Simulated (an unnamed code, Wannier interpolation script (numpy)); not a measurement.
# honeycomb sheet of GaBi: intrinsic spin Hall effect, part 2 of 2

Wanted: a Wannier model of honeycomb sheet of GaBi with spin–orbit coupling and its spin Hall conductivity.

unnamed code; PBE, plane waves, spinors with spin–orbit coupling; Wannier interpolation.

So far. Step 5 (Topological invariants): The Z₂ index is 1: the filled bands are those of a quantum spin Hall system, with protected edge states across the direct gap. Step 6 (Wannier functions): The run wrote the overlaps, projections and energies for the next step.

**8. A variant**

Level of this step: Wannier interpolation of PBE plane-wave DFT on spinors with spin-orbit coupling, PAW potentials; rigid bands, intrinsic parts (Wannier interpolation script (numpy)).

One choice of the model is changed to see whether the results hang on it: another start of the spread descent.

berry.in reads:

```
seed = w
model = projections
fermi_energy = -1.01101
temperature = 100
threads = 4
meshes = 40 40 1  88 88 1
reduce_mesh = true
outer_window = -12.41 9.27
frozen_window = -12.41 2.09
subspace_iterations = 15
spread_steps = 150
broadening = 0.2
start = sp3
bands_file = bands.tsv
path = 0 0 0  0.5 0 -0  0.33333333 0.33333333 -0  0 0 0
check_window = 1.6
```

On the command line:

```console
> python berry.py berry.in
```

Log:

```text
Wannier interpolation of Berry-phase quantities

 bands 62, functions 16, k-points 16 (4 4 1), neighbours 8
 states in the outer window: 36 to 40; frozen: 10 to 12
 subspace: Omega_I = 30.4865 A^2 after 15 iterations; least singular value of the projections 3.89e-01; spread descent 45 steps; share on the trial orbitals 0.9784
 total spread 35.2679 A^2
   n      centre (A)                     spread (A^2)
   1    0.7066    3.0251    7.5235     2.1845
   2    0.7066    3.0251    7.5235     2.1845
   3   -0.0001    1.8010    7.5236     2.1842
   4   -0.0001    1.8010    7.5236     2.1842
   5    0.0002    2.6169    6.6021     2.5295
   6    0.0002    2.6169    6.6021     2.5295
[...]
sums are averaged over 12 operations of the point group (6 with time reversal)

 bands on the path within 1.6 eV of the Fermi level: miss against the run's own, r.m.s. 63.4 meV, largest 274 meV (386 levels)
 model ready after 0 s

 anomalous Hall conductivity at the Fermi level (S/cm)
   mesh            T = 0: yz          zx          xy    |  T: yz          zx          xy       seconds   points summed
   40   40    1          0.0         0.0         0.0  |         0.0         0.0         0.0       0.2      1600
   88   88    1          0.0         0.0         0.0  |         0.0         0.0         0.0       0.1       832
 mesh 40 40 1: spin Hall z:xy x:yz y:zx     286.0       3.8       2.0; orbital    -201.6     195.0      78.7; Nernst   0.000   0.000   0.000
 mesh 88 88 1: spin Hall z:xy x:yz y:zx     291.7       3.9       1.9; orbital    -192.0     195.0      78.8; Nernst   0.000   0.000   0.000
 largest part removed by the averaging on the shifted mesh 40 40 1 (noise of model and mesh): ahc 1, shc 2, ohc 7

 at the Fermi level, T = 100 K: states below 8.000, density of states 0.000 /eV a cell
[...]
plasma energies xx yy zz (eV):    0.005    0.005    0.000
[...]
spin Hall conductivity ((hbar/e) S/cm); rows current, columns field
   x       -24.4        0.0        0.0
             0.0       24.4        3.9
             0.0       -1.9        0.0
   y         0.0       24.4       -3.9
            24.4        0.0        0.0
             1.9        0.0        0.0
   z         0.0      291.7        0.0
          -291.7        0.0        0.0
             0.0        0.0        0.0
 orbital (atom-centred) Hall conductivity ((hbar/e) S/cm); rows current, columns field
   x        69.1        0.0        0.0
             0.0      -69.1      195.0
             0.0      -78.8        0.0
   y         0.0      -69.1     -195.0
           -69.1        0.0        0.0
            78.8        0.0        0.0
   z         0.0     -192.0        0.0
           192.0        0.0        0.0
             0.0        0.0        0.0
[...]
done after 1 s
```

Run time: 1 s. Hardware: 4 threads of AMD EPYC 9R14 (Zen 4), shared host; peak memory 0.1 GiB; 1.7 s of CPU time.

This step gave:

- gauge-invariant spread: 30.49 Å²
- miss along the path near the Fermi energy, r.m.s.: 0.06340 eV
- miss along the path near the Fermi energy, largest: 0.2745 eV
- total spread: 35.27 Å²

The miss along the path goes from 60 to 63 meV r.m.s. That is beyond the limits, so its sums don't count.

**9. Another try**

One choice of the model is changed to see whether the results hang on it: a narrow outer window.

berry.in: that of step 8 with these lines changed.

```diff
@@ -7,3 +7,2 @@
 reduce_mesh = true
-outer_window = -12.41 9.27
 frozen_window = -12.41 2.09
@@ -11,4 +10,5 @@
 spread_steps = 150
+start = atomic
 broadening = 0.2
-start = sp3
+outer_window = -12.41 4.74
 bands_file = bands.tsv
```

On the command line:

```console
> python berry.py berry.in
```

Log:

```text
Wannier interpolation of Berry-phase quantities

 bands 62, functions 16, k-points 16 (4 4 1), neighbours 8
 states in the outer window: 16 to 22; frozen: 10 to 12
 subspace: Omega_I = 43.8959 A^2 after 13 iterations; least singular value of the projections 6.54e-02; spread descent 150 steps; share on the trial orbitals 0.9930
 total spread 60.8416 A^2
   n      centre (A)                     spread (A^2)
   1    0.1067    2.6855    6.6514     3.2553
   2    0.1067    2.6855    6.6514     3.2554
   3    0.5699    2.9438    7.8089     3.3368
   4    0.5699    2.9438    7.8089     3.3368
   5   -0.6861    2.9323    7.3766     5.2678
   6   -0.6861    2.9323    7.3766     5.2677
[...]
sums are averaged over 12 operations of the point group (6 with time reversal)

 bands on the path within 1.6 eV of the Fermi level: miss against the run's own, r.m.s. 67.8 meV, largest 283 meV (386 levels)
 model ready after 1 s

 anomalous Hall conductivity at the Fermi level (S/cm)
   mesh            T = 0: yz          zx          xy    |  T: yz          zx          xy       seconds   points summed
   40   40    1          0.0         0.0         0.0  |         0.0         0.0         0.0       0.2      1600
   88   88    1          0.0         0.0         0.0  |         0.0         0.0         0.0       0.1       832
 mesh 40 40 1: spin Hall z:xy x:yz y:zx     301.3       5.0       3.5; orbital    -199.1     188.2     120.5; Nernst   0.000   0.000   0.000
 mesh 88 88 1: spin Hall z:xy x:yz y:zx     289.6       5.2       3.6; orbital    -192.1     188.0     122.5; Nernst   0.000   0.000   0.000
 largest part removed by the averaging on the shifted mesh 40 40 1 (noise of model and mesh): ahc 2, shc 5, ohc 24

 at the Fermi level, T = 100 K: states below 8.000, density of states 0.000 /eV a cell
[...]
plasma energies xx yy zz (eV):    0.005    0.005    0.000
[...]
spin Hall conductivity ((hbar/e) S/cm); rows current, columns field
   x       -22.1        0.0        0.0
             0.0       22.1        5.2
             0.0       -3.6        0.0
   y         0.0       22.1       -5.2
            22.1        0.0        0.0
             3.6        0.0        0.0
   z         0.0      289.6        0.0
          -289.6        0.0        0.0
             0.0        0.0        0.0
 orbital (atom-centred) Hall conductivity ((hbar/e) S/cm); rows current, columns field
   x        62.0        0.0        0.0
             0.0      -62.0      188.0
             0.0     -122.5        0.0
   y         0.0      -62.0     -188.0
           -62.0        0.0        0.0
           122.5        0.0        0.0
   z         0.0     -192.1        0.0
           192.1        0.0        0.0
             0.0        0.0        0.0
[...]
done after 1 s
```

Run time: 1.2 s. Hardware: 4 threads; peak memory 0.1 GiB; 2 s of CPU time.

Read from the output:

```yaml
gauge_invariant_spread: 43.90 Å²
miss_along_the_path_near_the_fermi_energy_r_m_s: 0.06779 eV
miss_along_the_path_near_the_fermi_energy_largest: 0.2835 eV
total_spread: 60.84 Å²
```

The miss along the path goes from 60 to 68 meV r.m.s. That is beyond the limits, so its sums don't count.

**10. Outcome**

* Hall conductivities: none obtained

**Reading.** No Hall value is taken from this chain: the model missed its limits, as told above.

[Logs and program files are shortened in this print: banners, set-up blocks, solver, clock and traceback lines can be left out without a mark of their own.]

[Logs are printed without paths, hosts, clocks, repeated set-up lines and the standing remarks that a program may print on its own settings, such as how far it seeks lower states.]

[Hosts, paths, dates, database ids (printed as entryN), source tags and the programs' standing remarks are cut or masked in the printed files.]

[Where a cell is said to come from a database of computed structures, the database is the Materials Project.]

[Lattice constants of own cells that a recipe calls measured were typed without a cited source.]
